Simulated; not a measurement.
Entries from a set of simulations; values are calculated unless marked as measured.

### I(V) of Pt(100) / 5.0 Å / 2 layers Ir(100) / 4.5 Å / Pt(100)

The cell holds 28 atoms: 26 Pt and 2 Ir. Its edges and angles: a = 2.773 Å, b = 2.773 Å, c = 72.401 Å, α = 90.0°, β = 90.0°, γ = 90.0°. It derives from Pt and Ir. Regions: left lead, 13 atoms (13 Pt); right lead, 13 atoms (13 Pt); film, 2 atoms (2 Ir). Vacuum lies along c.

```yaml
method: plane-wave DFT, PBE, PAW files; density and current solved under bias between two reservoirs (Landauer), atoms on ideal sites; PAW set soft_1
program: unnamed code
settings_of_one_run: cutoff 420 eV, 7×7×1 k-mesh, Fermi-Dirac occupations, smearing width 0.1 eV, lead face Pt(100), film Ir(100), film layers 2, gap left 5 Å, gap right 4.5 Å, PAW set soft 1
cost: 2 runs, 60 min in all on 4 threads of Arm Neoverse N1, shared host (the runs of this entry)
notes: The program’s warnings: xc potential rough in thin density. On every other k-point the current without the probe differs by up to 57 % (at 0.5 V), so these currents give the order of magnitude alone. Spin-orbit coupling is left out, which matters for Ir and Pt.
conductance_at_0_v_with_the_probe: 7.5e13 S/m²
current_density_at_0p5_v_with_the_probe: 3.01e13 A/m²
voltage_drop_at_0p5_v_with_the_probe: 0.495 V
```

With the voltage probe the junction passes 3.0e13 A/m² at 0.5 V and has a conductance of 7.5e13 S/m² at 0 V. With 0.075 G0 per surface cell the junction lies between tunnelling and contact.

[Logs are printed without paths, hosts, clocks, repeated set-up lines and the standing remarks that a program may print on its own settings, such as how far it seeks lower states.]

[Hosts, paths, dates, database ids (printed as entryN), source tags and the programs' standing remarks are cut or masked in the printed files.]
